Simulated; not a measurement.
## InF (model cell, started as CsCl type), mode at Γ of 115.4i cm⁻¹, pattern of space group no. 160: energy from the parent against largest atomic shift, fitted and tested on a withheld row

System: InF (model cell, started as CsCl type), mode at Γ of 115.4i cm⁻¹, pattern of space group no. 160, 1 In and 1 F in the cell. Cell as run: a = 3.271, b = 3.271, c = 3.271 Å, angles 90.0, 90.0, 90.0°, 2 atoms. From the study “What InF (model cell, started as CsCl type) distorts into”.

Method: DFT PBEsol, scalar-relativistic, plane waves, PAW. Settings shared by all rows: cutoff 420 eV. Each path keeps the symmetry of its pattern, so a lower phase may lie along a pattern not tried. A phonon run warned that its eigensolver left some bands unconverged in a pass. The starting cell was built on a prototype and not taken from a measurement, so the phase need not exist.

Results; the value marked ? is withheld:

```
largest atomic shift (Å)  energy from the parent (meV/atom)
                       0                               0.00
                    0.04                              -0.43
                    0.08                              -1.72
                    0.14                              -5.15
                    0.22                             -12.05
                    0.32                             -22.57
                    0.45                                  ?
                     0.6                              -9.10
```

Q: What energy from the parent should the row at largest atomic shift = 0.45 Å hold? Fit a suitable law to the other rows.

**Law.** Measured from the parent, where it is zero, the energy is expanded in even powers of the amplitude, as for a mode whose two signs are alike. In symbols, E = c2 u² + c4 u⁴ + c6 u⁶, with energy from the parent in meV/atom.

**Fit.** Least squares on 6 rows gives c2 = -271.073, c4 = 420.104 and c6 = 729.613.

```csv
largest atomic shift (Å),computed,fit,computed − fit
0.04,-0.43,-0.433,0.003
0.08,-1.72,-1.717,-0.003
0.14,-5.15,-5.146,-0.004
0.22,-12.05,-12.053,0.003
0.32,-22.57,-22.569,-0.001
0.6,-9.10,-9.100,0.000
```

The quadratic term is negative, so the parent is unstable along this mode; the fit's minimum lies at u = 0.457 Å, 31.6 meV/atom down.

**Prediction.** At largest atomic shift = 0.45 Å the law predicts -31.607 meV/atom. The computed value is -31.78 meV/atom, 0.173 below the prediction (0.5 % of it). The row lies between fitted rows, so this is an interpolation. The miss is 69 times the rms residual of the fit, 0.003.

Wall times in the study that this comes from, which may hold more runs than are used here (PBEsol, InF, 2 atoms, cutoff 420 eV), all on 4 threads of Arm Neoverse V2, shared host:

| run | k-mesh | q-mesh | runs | wall time |
| --- | --- | --- | --- | --- |
| SCF | 6×6×6 | – | 1 | 0.33 s |
| cell relaxation | 12×12×12 | – | 4 | 1.5 to 28 s each |
| DFPT phonons | 12×12×12 | – | 1 | 6.1 s |
| DFPT phonons | 12×12×12 | 4×4×4 | 1 | 2.9 min |
| SCF | 12×12×12 | – | 16 | 0.6 to 2.1 s each |
| cell relaxation | 10×10×12 | – | 1 | 3.7 s |
| DFPT phonons | 10×10×12 | – | 1 | 11 s |

[Logs are printed without paths, hosts, clocks, repeated set-up lines and the standing remarks that a program may print on its own settings, such as how far it seeks lower states.]

[Hosts, paths, dates, database ids (printed as entryN), source tags and the programs' standing remarks are cut or masked in the printed files.]
